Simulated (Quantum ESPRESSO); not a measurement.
# Tuning the work function of Al(100), part 5 of 10

Which overlayers raise and which lower the work function of Al(100), and does electronegativity predict it?

Quantum ESPRESSO 7.5; plane-wave DFT, PBE, GBRV ultrasoft pseudopotentials.

So far. Step 6 (Ground state, Cu overlayer): Inside the slab this potential holds the local part of the pseudopotentials, which can be repulsive at the nuclei; only its value in the vacuum has a meaning of its own. Step 7 (Projections on atomic orbitals, Cu overlayer): The atomic orbitals miss 1.0 % of the occupied states; for empty states the projections can miss much more.

## (8) Relaxation with pw.x, Ag overlayer

System of this step: Al(100), 5 layers, one monolayer of Ag on hollow sites. The cell holds 6 atoms: 5 Al and 1 Ag. Cell: a = 2.864 Å, b = 2.864 Å, c = 27.100 Å, α = 90.0°, β = 90.0°, γ = 90.0°. It derives from Al. Vacuum lies along c.

Ag.relax.in

```
&control
  prefix = 'Ag.relax'
  outdir = './out'
  pseudo_dir = './pseudo'
  nstep = 40
  forc_conv_thr = 0.001
  calculation = 'relax'
/
&system
  ibrav = 0
  nat = 6
  ntyp = 2
  ecutwfc = 40
  ecutrho = 200
  occupations = 'smearing'
  smearing = 'mv'
  degauss = 0.02
/
&electrons
  conv_thr = 1e-07
  mixing_beta = 0.4
  electron_maxstep = 120
  mixing_mode = 'local-TF'
/
&ions
/
ATOMIC_SPECIES
  Al  26.9815  al_pbe_v1.uspp.F.UPF
  Ag  107.8682  ag_pbe_v1.4.uspp.F.UPF
CELL_PARAMETERS angstrom
  2.86378246380552 0.00000000000000 0.00000000000000
  0.00000000000000 2.86378246380552 0.00000000000000
  0.00000000000000 0.00000000000000 27.10000000000000
ATOMIC_POSITIONS crystal
  Al  0.000000000000 0.000000000000 0.306273062731 0 0 0
  Al  0.500000000000 0.500000000000 0.380996309963 0 0 0
  Al  0.000000000000 0.000000000000 0.455719557196 0 0 0
  Al  0.500000000000 0.500000000000 0.530442804428
  Al  0.000000000000 0.000000000000 0.605166051661
  Ag  0.500000000000 0.500000000000 0.668812235569
K_POINTS automatic
  8 8 1 0 0 0
```

Launch:

```sh
> OMP_NUM_THREADS=1 mpirun -n 4 pw.x -nk 4 -in Ag.relax.in > Ag.relax.out
```

Output:

```text
[banner, memory and clock lines left out]
Program PWSCF v.7.5 starts
[...]
Message from routine setup:
[...]
number of electrons       =        34.00
     number of Kohn-Sham states=           21
     kinetic-energy cutoff     =      40.0000  Ry
     charge density cutoff     =     200.0000  Ry
[...]
number of k points=    15  Marzari-Vanderbilt smearing, width (Ry)=  0.0200
[...]
Dense  grid:    71623 G-vectors     FFT dimensions: (  25,  25, 240)
[...]
negative rho (up, down):  1.592E-03 0.000E+00
     Starting wfcs are   33 randomized atomic wfcs
[...]
negative rho (up, down):  3.832E-02 0.000E+00
[...]
estimated scf accuracy    <      84.87513224 Ry
[...]
negative rho (up, down):  9.298E-02 0.000E+00
[...]
estimated scf accuracy    <      38.81183020 Ry
[...]
negative rho (up, down):  6.771E-02 0.000E+00
[...]
estimated scf accuracy    <       0.42594929 Ry
[...]
negative rho (up, down):  4.487E-02 0.000E+00
[...]
estimated scf accuracy    <       0.10210223 Ry
[...]
negative rho (up, down):  3.771E-02 0.000E+00
[...]
estimated scf accuracy    <       0.13391853 Ry
[...]
negative rho (up, down):  2.230E-02 0.000E+00
[...]
estimated scf accuracy    <       0.02046999 Ry
[...]
negative rho (up, down):  3.735E-03 0.000E+00
[...]
estimated scf accuracy    <       0.01687550 Ry
[...]
negative rho (up, down):  1.491E-04 0.000E+00
[...]
estimated scf accuracy    <       0.00898946 Ry
[...]
negative rho (up, down):  7.388E-04 0.000E+00
[...]
estimated scf accuracy    <       0.00282778 Ry
[...]
negative rho (up, down):  3.458E-04 0.000E+00
[...]
estimated scf accuracy    <       0.00532770 Ry
[...]
negative rho (up, down):  2.275E-03 0.000E+00
[...]
estimated scf accuracy    <       0.00126341 Ry
[...]
negative rho (up, down):  7.311E-04 0.000E+00
[...]
estimated scf accuracy    <       0.00023117 Ry
[...]
negative rho (up, down):  2.135E-03 0.000E+00
[...]
estimated scf accuracy    <       0.00012192 Ry
[...]
negative rho (up, down):  1.517E-03 0.000E+00
[...]
estimated scf accuracy    <       0.00007263 Ry
[...]
negative rho (up, down):  1.467E-03 0.000E+00
[...]
estimated scf accuracy    <       0.00001848 Ry
[...]
negative rho (up, down):  1.399E-03 0.000E+00
[...]
estimated scf accuracy    <       0.00000407 Ry
[...]
negative rho (up, down):  1.408E-03 0.000E+00
[...]
estimated scf accuracy    <       0.00000134 Ry
[...]
negative rho (up, down):  1.389E-03 0.000E+00
[...]
estimated scf accuracy    <       0.00000023 Ry
[...]
negative rho (up, down):  1.375E-03 0.000E+00
[...]
the Fermi energy is     1.9478 ev
!    total energy              =    -329.09154356 Ry
     estimated scf accuracy    <       0.00000010 Ry
     smearing contrib. (-TS)   =      -0.00115827 Ry
     internal energy E=F+TS    =    -329.09038529 Ry
[...]
one-electron contribution =   -1765.69333556 Ry
     hartree contribution      =     885.40797847 Ry
     xc contribution           =     -50.31422764 Ry
     ewald contribution        =     601.50919944 Ry
     convergence has been achieved in  19 iterations
     negative rho (up, down):  1.375E-03 0.000E+00
[...]
Total force =     0.039542     Total SCF correction =     0.000590
[...]
negative rho (up, down):  1.383E-03 0.000E+00
[...]
negative rho (up, down):  1.441E-03 0.000E+00
[...]
estimated scf accuracy    <       0.00067299 Ry
[...]
negative rho (up, down):  1.647E-03 0.000E+00
[...]
estimated scf accuracy    <       0.00040419 Ry
[...]
negative rho (up, down):  1.658E-03 0.000E+00
[...]
estimated scf accuracy    <       0.00005176 Ry
[...]
negative rho (up, down):  1.704E-03 0.000E+00
[...]
estimated scf accuracy    <       0.00001989 Ry
[...]
negative rho (up, down):  1.655E-03 0.000E+00
[...]
estimated scf accuracy    <       0.00000206 Ry
[...]
negative rho (up, down):  1.605E-03 0.000E+00
[...]
estimated scf accuracy    <       0.00000149 Ry
[...]
negative rho (up, down):  1.515E-03 0.000E+00
[...]
estimated scf accuracy    <       0.00000243 Ry
[...]
negative rho (up, down):  1.473E-03 0.000E+00
[...]
estimated scf accuracy    <       0.00000031 Ry
[...]
negative rho (up, down):  1.399E-03 0.000E+00
[...]
estimated scf accuracy    <       0.00000012 Ry
[...]
negative rho (up, down):  1.378E-03 0.000E+00
[...]
the Fermi energy is     1.9460 ev
!    total energy              =    -329.09296456 Ry
     estimated scf accuracy    <       0.00000004 Ry
     smearing contrib. (-TS)   =      -0.00117684 Ry
     internal energy E=F+TS    =    -329.09178772 Ry
[...]
one-electron contribution =   -1761.51450813 Ry
     hartree contribution      =     883.34871009 Ry
     xc contribution           =     -50.31007834 Ry
     ewald contribution        =     599.38408866 Ry
     convergence has been achieved in  10 iterations
     negative rho (up, down):  1.378E-03 0.000E+00
[...]
Total force =     0.032538     Total SCF correction =     0.000887
[...]
WARNING: bfgs curvature condition failed, Theta= 0.972
[...]
negative rho (up, down):  1.376E-03 0.000E+00
[...]
negative rho (up, down):  1.444E-03 0.000E+00
[...]
estimated scf accuracy    <       0.00092646 Ry
[...]
negative rho (up, down):  1.674E-03 0.000E+00
[...]
estimated scf accuracy    <       0.00054902 Ry
[...]
negative rho (up, down):  1.699E-03 0.000E+00
[...]
estimated scf accuracy    <       0.00008032 Ry
[...]
negative rho (up, down):  1.753E-03 0.000E+00
[...]
estimated scf accuracy    <       0.00002744 Ry
[...]
negative rho (up, down):  1.686E-03 0.000E+00
[...]
estimated scf accuracy    <       0.00000274 Ry
[...]
negative rho (up, down):  1.635E-03 0.000E+00
[...]
estimated scf accuracy    <       0.00000237 Ry
[...]
negative rho (up, down):  1.527E-03 0.000E+00
[...]
estimated scf accuracy    <       0.00000343 Ry
[...]
negative rho (up, down):  1.477E-03 0.000E+00
[...]
estimated scf accuracy    <       0.00000044 Ry
[...]
negative rho (up, down):  1.395E-03 0.000E+00
[...]
estimated scf accuracy    <       0.00000017 Ry
[...]
negative rho (up, down):  1.367E-03 0.000E+00
[...]
estimated scf accuracy    <       0.00000005 Ry
[...]
negative rho (up, down):  1.370E-03 0.000E+00
[...]
the Fermi energy is     1.9433 ev
[...]
estimated scf accuracy    <       0.00000046 Ry
[...]
negative rho (up, down):  1.470E-03 0.000E+00
[...]
estimated scf accuracy    <       0.00000031 Ry
[...]
negative rho (up, down):  1.413E-03 0.000E+00
[...]
estimated scf accuracy    <       0.00000032 Ry
[...]
negative rho (up, down):  1.392E-03 0.000E+00
[...]
estimated scf accuracy    <       0.00000008 Ry
[...]
negative rho (up, down):  1.359E-03 0.000E+00
[...]
estimated scf accuracy    <       0.00000004 Ry
[...]
negative rho (up, down):  1.349E-03 0.000E+00
[...]
estimated scf accuracy    <       0.00000002 Ry
[...]
negative rho (up, down):  1.348E-03 0.000E+00
[...]
estimated scf accuracy    <          6.8E-09 Ry
[...]
negative rho (up, down):  1.349E-03 0.000E+00
[...]
the Fermi energy is     1.9350 ev
!    total energy              =    -329.09636786 Ry
     estimated scf accuracy    <          8.6E-10 Ry
     smearing contrib. (-TS)   =      -0.00104314 Ry
     internal energy E=F+TS    =    -329.09532473 Ry
[...]
one-electron contribution =   -1735.19416918 Ry
     hartree contribution      =     870.35680192 Ry
     xc contribution           =     -50.29047102 Ry
     ewald contribution        =     586.03251354 Ry
     convergence has been achieved in  12 iterations
     negative rho (up, down):  1.349E-03 0.000E+00
[...]
Total force =     0.004077     Total SCF correction =     0.000123
[...]
negative rho (up, down):  1.343E-03 0.000E+00
[...]
negative rho (up, down):  1.388E-03 0.000E+00
[...]
estimated scf accuracy    <       0.00050707 Ry
[...]
negative rho (up, down):  1.506E-03 0.000E+00
[...]
estimated scf accuracy    <       0.00028190 Ry
[...]
negative rho (up, down):  1.517E-03 0.000E+00
[...]
estimated scf accuracy    <       0.00005837 Ry
[...]
negative rho (up, down):  1.577E-03 0.000E+00
[...]
estimated scf accuracy    <       0.00003550 Ry
[...]
negative rho (up, down):  1.547E-03 0.000E+00
[...]
estimated scf accuracy    <       0.00000107 Ry
[...]
negative rho (up, down):  1.523E-03 0.000E+00
[...]
estimated scf accuracy    <       0.00000076 Ry
[...]
negative rho (up, down):  1.445E-03 0.000E+00
[...]
estimated scf accuracy    <       0.00000057 Ry
[...]
negative rho (up, down):  1.409E-03 0.000E+00
[...]
estimated scf accuracy    <       0.00000014 Ry
[...]
negative rho (up, down):  1.365E-03 0.000E+00
[...]
estimated scf accuracy    <       0.00000013 Ry
[...]
negative rho (up, down):  1.348E-03 0.000E+00
[...]
estimated scf accuracy    <       0.00000002 Ry
[...]
negative rho (up, down):  1.338E-03 0.000E+00
[...]
estimated scf accuracy    <       0.00000002 Ry
[...]
negative rho (up, down):  1.340E-03 0.000E+00
[...]
the Fermi energy is     1.9381 ev
!    total energy              =    -329.09641973 Ry
     estimated scf accuracy    <          9.5E-10 Ry
     smearing contrib. (-TS)   =      -0.00109140 Ry
     internal energy E=F+TS    =    -329.09532833 Ry
[...]
one-electron contribution =   -1732.31546845 Ry
     hartree contribution      =     868.92779621 Ry
     xc contribution           =     -50.28802522 Ry
     ewald contribution        =     584.58036914 Ry
     convergence has been achieved in  12 iterations
     negative rho (up, down):  1.340E-03 0.000E+00
[...]
Total force =     0.002867     Total SCF correction =     0.000152
[...]
negative rho (up, down):  1.336E-03 0.000E+00
[...]
negative rho (up, down):  1.358E-03 0.000E+00
[...]
estimated scf accuracy    <       0.00014361 Ry
[...]
negative rho (up, down):  1.414E-03 0.000E+00
[...]
estimated scf accuracy    <       0.00008263 Ry
[...]
negative rho (up, down):  1.412E-03 0.000E+00
[...]
estimated scf accuracy    <       0.00001703 Ry
[...]
negative rho (up, down):  1.445E-03 0.000E+00
[...]
estimated scf accuracy    <       0.00001344 Ry
[...]
negative rho (up, down):  1.440E-03 0.000E+00
[...]
estimated scf accuracy    <       0.00000036 Ry
[...]
negative rho (up, down):  1.420E-03 0.000E+00
[...]
estimated scf accuracy    <       0.00000023 Ry
[...]
negative rho (up, down):  1.399E-03 0.000E+00
[...]
estimated scf accuracy    <       0.00000011 Ry
[...]
negative rho (up, down):  1.369E-03 0.000E+00
[...]
estimated scf accuracy    <       0.00000007 Ry
[...]
negative rho (up, down):  1.348E-03 0.000E+00
[...]
estimated scf accuracy    <       0.00000001 Ry
[...]
negative rho (up, down):  1.342E-03 0.000E+00
[...]
estimated scf accuracy    <       0.00000003 Ry
[...]
negative rho (up, down):  1.332E-03 0.000E+00
[...]
estimated scf accuracy    <          3.8E-09 Ry
[...]
negative rho (up, down):  1.335E-03 0.000E+00
[...]
the Fermi energy is     1.9409 ev
!    total energy              =    -329.09644226 Ry
     estimated scf accuracy    <          6.5E-10 Ry
     smearing contrib. (-TS)   =      -0.00113719 Ry
     internal energy E=F+TS    =    -329.09530508 Ry
[...]
one-electron contribution =   -1731.02965587 Ry
     hartree contribution      =     868.28693217 Ry
     xc contribution           =     -50.28661193 Ry
     ewald contribution        =     583.93403056 Ry
     convergence has been achieved in  12 iterations
     negative rho (up, down):  1.335E-03 0.000E+00
[...]
Total force =     0.002104     Total SCF correction =     0.000064
[...]
negative rho (up, down):  1.334E-03 0.000E+00
[...]
negative rho (up, down):  1.337E-03 0.000E+00
[...]
estimated scf accuracy    <       0.00001147 Ry
[...]
negative rho (up, down):  1.343E-03 0.000E+00
[...]
estimated scf accuracy    <       0.00000518 Ry
[...]
negative rho (up, down):  1.344E-03 0.000E+00
[...]
estimated scf accuracy    <       0.00000060 Ry
[...]
negative rho (up, down):  1.346E-03 0.000E+00
[...]
estimated scf accuracy    <       0.00000025 Ry
[...]
negative rho (up, down):  1.346E-03 0.000E+00
[...]
estimated scf accuracy    <       0.00000003 Ry
[...]
negative rho (up, down):  1.344E-03 0.000E+00
[...]
estimated scf accuracy    <          5.6E-09 Ry
[...]
negative rho (up, down):  1.342E-03 0.000E+00
[...]
estimated scf accuracy    <          2.0E-09 Ry
[...]
negative rho (up, down):  1.338E-03 0.000E+00
[...]
estimated scf accuracy    <          1.4E-09 Ry
[...]
negative rho (up, down):  1.333E-03 0.000E+00
[...]
the Fermi energy is     1.9426 ev
!    total energy              =    -329.09645167 Ry
     estimated scf accuracy    <          9.7E-10 Ry
     smearing contrib. (-TS)   =      -0.00116010 Ry
     internal energy E=F+TS    =    -329.09529157 Ry
[...]
one-electron contribution =   -1730.97451845 Ry
     hartree contribution      =     868.25732394 Ry
     xc contribution           =     -50.28620802 Ry
     ewald contribution        =     583.90811095 Ry
     convergence has been achieved in   9 iterations
     negative rho (up, down):  1.333E-03 0.000E+00
[...]
Total force =     0.001916     Total SCF correction =     0.000133
[...]
negative rho (up, down):  1.333E-03 0.000E+00
[...]
negative rho (up, down):  1.334E-03 0.000E+00
[...]
estimated scf accuracy    <       0.00000710 Ry
[...]
negative rho (up, down):  1.337E-03 0.000E+00
[...]
estimated scf accuracy    <       0.00000283 Ry
[...]
negative rho (up, down):  1.338E-03 0.000E+00
[...]
estimated scf accuracy    <       0.00000019 Ry
[...]
negative rho (up, down):  1.339E-03 0.000E+00
[...]
estimated scf accuracy    <       0.00000006 Ry
[...]
negative rho (up, down):  1.338E-03 0.000E+00
[...]
estimated scf accuracy    <          4.3E-09 Ry
[...]
negative rho (up, down):  1.338E-03 0.000E+00
[...]
estimated scf accuracy    <          1.3E-09 Ry
[...]
negative rho (up, down):  1.333E-03 0.000E+00
[...]
```

Run time: 4.6 min. Hardware: 4 MPI ranks of Arm Neoverse V1, shared host; peak memory 0.61 GiB.

Step by step:

| step | energy less that of the first step (eV) | largest force (eV/Å) |
| --- | --- | --- |
| 1 | 0.0000 | 0.7344 |
| 2 | -0.0193 | 0.5960 |
| 3 | -0.0365 | 0.4624 |
| 4 | -0.0543 | 0.2945 |
| 5 | -0.0646 | 0.0898 |
| 6 | -0.0651 | 0.0841 |
| 7 | -0.0656 | 0.0746 |
| 8 | -0.0663 | 0.0711 |
| 9 | -0.0667 | 0.0486 |
| 10 | -0.0668 | 0.0381 |
| 11 | -0.0669 | 0.0433 |
| 12 | -0.0670 | 0.0431 |
| 13 | -0.0672 | 0.0394 |
| 14 | -0.0675 | 0.0358 |
| 15 | -0.0678 | 0.0275 |
| 16 | -0.0679 | 0.0140 |

The atoms that moved most (Å):

| atom | dx | dy | dz | length |
| --- | --- | --- | --- | --- |
| Ag6 | 0.000 | 0.000 | 0.157 | 0.157 |
| Al5 | 0.000 | 0.000 | -0.047 | 0.047 |

The relaxation lowers the energy by 11 meV an atom. On the free atoms the largest force ends at 0.014 eV/Å.

Read from the output:

| Item | Value |
| --- | --- |
| free energy | -4477.5865 eV |
| Fermi energy | 1.953 eV |

(Part 5 of 10 ends here.)

[Logs are printed without paths, hosts, clocks, repeated set-up lines and the standing remarks that a program may print on its own settings, such as how far it seeks lower states.]

[Hosts, paths, dates, database ids (printed as entryN), source tags and the programs' standing remarks are cut or masked in the printed files.]

[Maps of the electrostatic potential energy from the unnamed code leave out the sawtooth potential of an applied field or a dipole correction, so their vacuum need not be flat; planar profiles and work functions include it.]
